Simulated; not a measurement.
# Simulated STM of Fe monolayer on Pt(111), started ferromagnetic, part 2 of 3

Wanted: filled- and empty-state images of Fe monolayer on Pt(111), started ferromagnetic.

Plane-wave DFT, PBE, built-in PAW (the session's first sound run).

So far, absolute magnetization (μB): step 3 (band densities for the images) 7.10.

### 4. Another functional: hamiltonian.xc = "lda"

This step: plane-wave DFT, LDA, built-in PAW; Tersoff-Hamann images, but for the change named below.

The geometry is kept and the functional is LDA; other changes against the main runs: but for the change named below files.

input.yaml

```yaml
crystal:
  lattice:
    - [5.5437171645, 0.0, 0.0]
    - [1.3859292911, 2.4004999479, 0.0]
    - [0.0, 0.0, 26.012913167]
  atoms:
    - { symbol: Pt, position: [0.33333333, 0.66666667, 0.3267607878] }
    - { symbol: Pt, position: [0.83333333, 0.66666667, 0.3267607878] }
    - { symbol: Pt, position: [0.0, 0.0, 0.4137642326] }
    - { symbol: Pt, position: [0.5, 0.0, 0.4137642326] }
    - { symbol: Pt, position: [0.1663062304, 0.3328305351, 0.5035615524] }
    - { symbol: Pt, position: [0.6663062304, 0.3328305351, 0.5035615524] }
    - { symbol: Pt, position: [0.3321606298, 0.6683710021, 0.5957649384] }
    - { symbol: Pt, position: [0.8321606298, 0.6683710021, 0.5957649384] }
    - { symbol: Fe, position: [-0.0011621875, 0.0015771642, 0.6753638743], spin: 3.0 }
    - { symbol: Fe, position: [0.4988378125, 0.0015771642, 0.6753638743], spin: 3.0 }
magnetization:
  spin_polarized: true
kpoints:
  mp_grid: { grid: [12, 24, 1] }
hamiltonian:
  xc: lda
scf:
  occupations: { method: fermi_dirac, width: 0.05 }
  convergence: { dr2_threshold: 1.0e-09 }
  n_extra_bands: 22
efield:
  axis: 3
  dipole_correction: true
  ramp_position: 0.97
  ramp_width: 0.06
output:
  band_densities: [{ e_range: [-0.7, 0] }, { e_range: [0, 0.7] }]
  write_potential: true
  write_density: true
  volumetric_format: npy
```

Run with:

```sh
$ dft run input.yaml --threads 4 --pin off --max-ram 12288MiB --backend cpu --events-out ev --progress --plain --runs-dir out
```

Wall time 16 min (4 threads of Arm Neoverse V1, shared host); peak memory 9.3 GiB; 61 min of CPU time.

This step gave:

```yaml
energy_at_zero_smearing: -106795.2413 eV
total_moment: 6.411 μB
work_function_upper_face: 4.843 eV
work_function_lower_face: 6.110 eV
dipole_along_the_normal: 0.09315 e·Å
decay_constant_at_minus_0p7_v: 1.244 Å⁻¹
decay_constant_at_plus_0p7_v: 1.111 Å⁻¹
step_between_the_vacuum_levels: -1.267 eV
```

Tip height over the top atom over a1 and a2. Constant current at the density 3.224e-04 e/Å^3, sample bias -0.7 V.

Ten even steps from '_' (2.954 Å) to '@' (3.023 Å):
```
____::++##%%%%**==..____::++##%%%%**==..
__..::++##%%%%##++::__..::++##%%%%##++::
::..::++##%%@@%%**--::..::++##%%@@%%**--
--::--++##%%@@%%##++--::--++##%%@@%%##++
==--==++##%%@@@@%%**==--==++##%%@@@@%%**
++====++##%%@@@@%%##++====++##%%@@@@%%##
##**++**##%%@@@@@@%%##**++**##%%@@@@@@%%
####**####%%@@@@@@%%####**####%%@@@@@@%%
%%######%%%%@@@@@@%%%%######%%%%@@@@@@%%
%%%%%%%%%%%%%%%%%%%%%%%%%%%%%%%%%%%%%%%%
%%%%%%%%%%%%%%%%%%%%%%%%%%%%%%%%%%%%%%%%
##%%%%%%%%%%##########%%%%%%%%%%########
####%%%%%%%%##******####%%%%%%%%##******
++##%%%%%%%%##++++++++##%%%%%%%%##++++++
==**##%%%%%%**++==--==**##%%%%%%**++==--
--==**%%%%%%**==--::--==**%%%%%%**==--::
::--++##%%%%**==::..::--++##%%%%**==::..
__::==##%%%%##==::____::==##%%%%##==::__
__..==**%%%%##++::____..==**%%%%##++::__
__..--++##%%##++--____..--++##%%##++--__
```
Columns: a1 from 0 to 0.95; rows upwards: a2 from 0 to 0.95.

Tip height over the top atom over a1 and a2. Constant current at the density 3.226e-04 e/Å^3, sample bias -0.7 V, tip polarisation 0.4 along the up spin.

Values in Å, 12 rows by 16 columns, each cell a mean:
```
2.984 2.987 2.994 3.002 3.006 3.004 2.997 2.989 2.984 2.987 2.994 3.002 3.006 3.004 2.997 2.989
2.988 2.988 2.994 3.001 3.007 3.007 3.001 2.994 2.988 2.988 2.994 3.001 3.007 3.007 3.001 2.994
2.993 2.991 2.995 3.001 3.007 3.008 3.005 2.999 2.993 2.991 2.995 3.001 3.007 3.008 3.005 2.999
2.999 2.996 2.998 3.002 3.007 3.009 3.008 3.005 2.999 2.996 2.998 3.002 3.007 3.009 3.008 3.005
3.003 3.000 3.001 3.003 3.007 3.009 3.008 3.006 3.003 3.000 3.001 3.003 3.007 3.009 3.008 3.006
3.005 3.004 3.003 3.004 3.006 3.007 3.007 3.007 3.005 3.004 3.003 3.004 3.006 3.007 3.007 3.007
3.004 3.005 3.005 3.005 3.005 3.004 3.004 3.004 3.004 3.005 3.005 3.005 3.005 3.004 3.004 3.004
3.001 3.004 3.006 3.005 3.004 3.001 2.999 2.999 3.001 3.004 3.006 3.005 3.004 3.001 2.999 2.999
2.997 3.001 3.004 3.005 3.003 2.999 2.995 2.994 2.997 3.001 3.004 3.005 3.003 2.999 2.995 2.994
2.991 2.996 3.002 3.005 3.003 2.998 2.992 2.989 2.991 2.996 3.002 3.005 3.003 2.998 2.992 2.989
2.986 2.992 2.999 3.004 3.004 2.999 2.991 2.986 2.986 2.992 2.999 3.004 3.004 2.999 2.991 2.986
2.984 2.988 2.996 3.003 3.005 3.000 2.993 2.986 2.984 2.988 2.996 3.003 3.005 3.000 2.993 2.986
```
Columns: a1 from 0 to 0.95; rows upwards: a2 from 0 to 0.95.

Tip height over the top atom over a1 and a2. Constant current at the density 7.286e-04 e/Å^3, sample bias +0.7 V.

Ten even steps from '_' (2.988 Å) to '@' (3.020 Å):
```
@@@@##++::....--**%%@@@@##++::....--**%%
@@@@##++::....--++##@@@@##++::....--++##
%%%%##++--..__::==**%%%%##++--..__::==**
######++--..__..--++######++--..__..--++
++****++--..____::==++****++--..____::==
==++++==::..____..::==++++==::..____..::
--====--::..______..--====--::..______..
::------::..______..::------::..______..
..::::::....______....::::::....______..
........................................
..............::::................::::..
::..______..::------::..______..::------
--::..____..::--====--::..____..::--====
==--..____..--==++++==--..____..--==++++
++==::..__..--++****++==::..__..--++****
##++--..__..--++######++--..__..--++####
%%**==::....--++##%%%%**==::....--++##%%
@@##++--....--++##@@@@##++--....--++##@@
@@%%**--....::++##@@@@%%**--....::++##@@
@@@@##==::..::==##@@@@@@##==::..::==##@@
```
Columns: a1 from 0 to 0.95; rows upwards: a2 from 0 to 0.95.

Tip height over the top atom over a1 and a2. Constant current at the density 5.769e-04 e/Å^3, sample bias +0.7 V, tip polarisation 0.4 along the up spin.

Values in Å, 12 rows by 16 columns, each cell a mean:
```
3.019 3.016 3.008 2.998 2.993 2.996 3.004 3.013 3.019 3.016 3.008 2.998 2.993 2.996 3.004 3.013
3.015 3.015 3.008 2.999 2.992 2.993 2.999 3.008 3.015 3.015 3.008 2.999 2.992 2.993 2.999 3.008
3.009 3.011 3.007 2.999 2.991 2.990 2.994 3.002 3.009 3.011 3.007 2.999 2.991 2.990 2.994 3.002
3.002 3.004 3.003 2.998 2.991 2.989 2.991 2.995 3.002 3.004 3.003 2.998 2.991 2.989 2.991 2.995
2.996 2.998 2.998 2.996 2.992 2.990 2.990 2.992 2.996 2.998 2.998 2.996 2.992 2.990 2.990 2.992
2.993 2.994 2.994 2.993 2.993 2.992 2.991 2.992 2.993 2.994 2.994 2.993 2.993 2.992 2.991 2.992
2.994 2.992 2.991 2.991 2.993 2.995 2.996 2.996 2.994 2.992 2.991 2.991 2.993 2.995 2.996 2.996
2.998 2.994 2.990 2.990 2.994 2.998 3.001 3.002 2.998 2.994 2.990 2.990 2.994 2.998 3.001 3.002
3.004 2.998 2.992 2.990 2.994 3.001 3.006 3.008 3.004 2.998 2.992 2.990 2.994 3.001 3.006 3.008
3.012 3.005 2.996 2.992 2.994 3.002 3.009 3.014 3.012 3.005 2.996 2.992 2.994 3.002 3.009 3.014
3.017 3.010 3.001 2.994 2.994 3.001 3.010 3.017 3.017 3.010 3.001 2.994 2.994 3.001 3.010 3.017
3.020 3.014 3.005 2.996 2.994 2.999 3.009 3.017 3.020 3.014 3.005 2.996 2.994 2.999 3.009 3.017
```
Columns: a1 from 0 to 0.95; rows upwards: a2 from 0 to 0.95.

Site moment by atom:

```tsv
atom	site moment (μB)
Pt1	-0.02
Pt2	-0.02
Pt3	-0.03
Pt4	-0.03
Pt5	0.01
Pt6	0.01
Pt7	0.25
Pt8	0.25
Fe9	2.94
Fe10	2.94
```

The work function comes to 4.84 eV, +0.32 eV from the first level.

### 5. Another functional: hamiltonian.xc = "rpbe"

This step: plane-wave DFT, RPBE, built-in PAW; Tersoff-Hamann images, but for the change named below.

The geometry is kept and the functional is RPBE; other changes against the main runs: but for the change named below files.

Changes to input.yaml since step 4:

```diff
@@ -21,3 +21,3 @@
 hamiltonian:
-  xc: lda
+  xc: rpbe
 scf:
```

Elapsed: 12 min, on 4 threads; peak memory 9.4 GiB; 48 min of CPU time.

Numbers from this step:

```
energy at zero smearing        : -109262.3869 eV
total moment                   : 6.542 μB
work function, upper face      : 4.380 eV
work function, lower face      : 5.558 eV
dipole along the normal        : 0.08662 e·Å
decay constant at -0.7 V       : 1.164 Å⁻¹
decay constant at +0.7 V       : 1.019 Å⁻¹
step between the vacuum levels : -1.178 eV
```

Tip height over the top atom over a1 and a2. Constant current at the density 3.224e-04 e/Å^3, sample bias -0.7 V.

Ten even steps from '0' (2.935 Å) to '9' (3.029 Å):
```
00257886410025788641
01257987520125798752
21257998642125799864
32357999753235799975
43457999864345799986
65567999976556799997
76667999987666799998
87778999988777899998
88788899998878889999
88888889988888888998
88998888888899888888
88999887778899988777
78999876667899987666
67899876556789987655
46799875444679987544
35789875323578987532
23688875212368887521
02578875200257887520
01468875200146887520
01368886300136888630
```
Columns: a1 from 0 to 0.95; rows upwards: a2 from 0 to 0.95.

Tip height over the top atom over a1 and a2. Constant current at the density 3.344e-04 e/Å^3, sample bias -0.7 V, tip polarisation 0.4 along the up spin.

Values in Å, 12 rows by 16 columns, each cell a mean:
```
2.978 2.982 2.992 3.002 3.008 3.005 2.996 2.985 2.978 2.982 2.992 3.002 3.008 3.005 2.996 2.985
2.983 2.984 2.991 3.001 3.008 3.008 3.001 2.992 2.983 2.984 2.991 3.001 3.008 3.008 3.001 2.992
2.990 2.988 2.993 3.002 3.009 3.010 3.006 2.999 2.990 2.988 2.993 3.002 3.009 3.010 3.006 2.999
2.998 2.995 2.997 3.002 3.009 3.012 3.010 3.005 2.998 2.995 2.997 3.002 3.009 3.012 3.010 3.005
3.004 3.001 3.002 3.004 3.009 3.011 3.011 3.008 3.004 3.001 3.002 3.004 3.009 3.011 3.011 3.008
3.007 3.005 3.005 3.006 3.008 3.009 3.009 3.008 3.007 3.005 3.005 3.006 3.008 3.009 3.009 3.008
3.006 3.007 3.007 3.007 3.006 3.005 3.005 3.005 3.006 3.007 3.007 3.007 3.006 3.005 3.005 3.005
3.002 3.006 3.008 3.008 3.005 3.002 2.999 2.999 3.002 3.006 3.008 3.008 3.005 3.002 2.999 2.999
2.996 3.002 3.006 3.008 3.005 2.999 2.994 2.992 2.996 3.002 3.006 3.008 3.005 2.999 2.994 2.992
2.987 2.995 3.003 3.007 3.005 2.998 2.990 2.985 2.987 2.995 3.003 3.007 3.005 2.998 2.990 2.985
2.981 2.989 2.999 3.005 3.005 2.999 2.989 2.981 2.981 2.989 2.999 3.005 3.005 2.999 2.989 2.981
2.977 2.984 2.995 3.004 3.006 3.001 2.991 2.981 2.977 2.984 2.995 3.004 3.006 3.001 2.991 2.981
```
Columns: a1 from 0 to 0.95; rows upwards: a2 from 0 to 0.95.

Tip height over the top atom over a1 and a2. Constant current at the density 7.634e-04 e/Å^3, sample bias +0.7 V.

Ten even steps from '_' (2.992 Å) to '@' (3.007 Å):
```
@@@@@@##==--==++##@@@@@@@@##==--==++##@@
@@@@@@##++====++##@@@@@@@@##++====++##@@
@@@@@@##++====++**%%@@@@@@##++====++**%%
%%%%%%##++======++##%%%%%%##++======++##
########++======++**########++======++**
********++========++********++========++
++++++++============++++++++============
========================================
----::------========----::------========
--::::::::--========--::::::::--========
--::......::==++++==--::......::==++++==
==::____..::==++++++==::____..::==++++++
++--..____::==++****++--..____::==++****
**==::____::==**####**==::____::==**####
##++::..__::==**%%%%##++::..__::==**%%%%
%%**==::__::==**%%@@%%**==::__::==**%%@@
@@##++--..::==##%%@@@@##++--..::==##%%@@
@@%%**==::::==**%%@@@@%%**==::::==**%%@@
@@@@##++--::==**%%@@@@@@##++--::==**%%@@
@@@@%%**==--==**%%@@@@@@%%**==--==**%%@@
```
Columns: a1 from 0 to 0.95; rows upwards: a2 from 0 to 0.95.

Tip height over the top atom over a1 and a2. Constant current at the density 6.171e-04 e/Å^3, sample bias +0.7 V, tip polarisation 0.4 along the up spin.

Ten even steps from '0' (2.990 Å) to '9' (3.013 Å):
```
99863224799986322479
99863224689986322468
89864223578986422357
78764223467876422346
67664322356766432235
56653222335665322233
34443221233444322123
33333222223333322222
22222222222222222222
21111223322111122332
21000133332100013333
31000134443100013444
32000134553200013455
53100135665310013566
64200135776420013577
76310136787631013678
87420136898742013689
98631136899863113689
99642135899964213589
99753235799975323579
```
Columns: a1 from 0 to 0.95; rows upwards: a2 from 0 to 0.95.

Site moment by atom:

```tsv
atom	site moment (μB)
Pt1	-0.02
Pt2	-0.02
Pt3	-0.03
Pt4	-0.03
Pt5	0.01
Pt6	0.01
Pt7	0.27
Pt8	0.27
Fe9	3.05
Fe10	3.05
```

The work function comes to 4.38 eV, -0.14 eV from the first level.

### 6. The same run with other settings

This step: plane-wave DFT, PBE, built-in PAW; Tersoff-Hamann images.

A run with a changed input: it repeats the earlier run that gave the images with kpoints.mp_grid.grid from [12, 24, 1] to [3, 6, 1]; its output block differs too.

Changes to input.yaml since step 5:

```diff
@@ -19,5 +19,5 @@
 kpoints:
-  mp_grid: { grid: [12, 24, 1] }
+  mp_grid: { grid: [3, 6, 1] }
 hamiltonian:
-  xc: rpbe
+  xc: pbe
 scf:
```

Run time: 55 s. Hardware: 4 threads; peak memory 1.5 GiB.

```tsv
quantity	this run	earlier run	difference
work function, upper face (eV)	4.594	4.523	0.071
work function, lower face (eV)	5.710	5.722	-0.012
dipole along the normal (e·Å)	0.08211	0.08818	-0.0061
total moment (μB)	6.620	6.506	0.11
decay constant at -0.7 V (Å⁻¹)	1.176	1.195	-0.020
corrugation at -0.7 V, setpoint from 3 Å (Å)	0.05632	0.08792	-0.032
corrugation at -0.7 V, setpoint from 3 Å, polarised tip (Å)	0.01119	0.03367	-0.022
decay constant at +0.7 V (Å⁻¹)	1.038	1.053	-0.015
corrugation at +0.7 V, setpoint from 3 Å (Å)	0.005939	0.01783	-0.012
```

What moves beyond 0.01 in its unit (for the dipole 0.5 % and 5e-5 e·Å, for corrugations under 0.1 Å a tenth of their size): dipole along the normal (-0.00607 e·Å), work function, upper face (+0.0708 eV), corrugation at -0.7 V, setpoint from 3 Å, polarised tip (-0.0225 Å), total moment (+0.114 μB) and corrugation at +0.7 V, setpoint from 3 Å (-0.0119 Å), among others.

The change shows in the results, which are not taken further.

(Part 2 of 3 ends here.)

[Logs are printed without paths, hosts, clocks, repeated set-up lines and the standing remarks that a program may print on its own settings, such as how far it seeks lower states.]

[Hosts, paths, dates, database ids (printed as entryN), source tags and the programs' standing remarks are cut or masked in the printed files.]
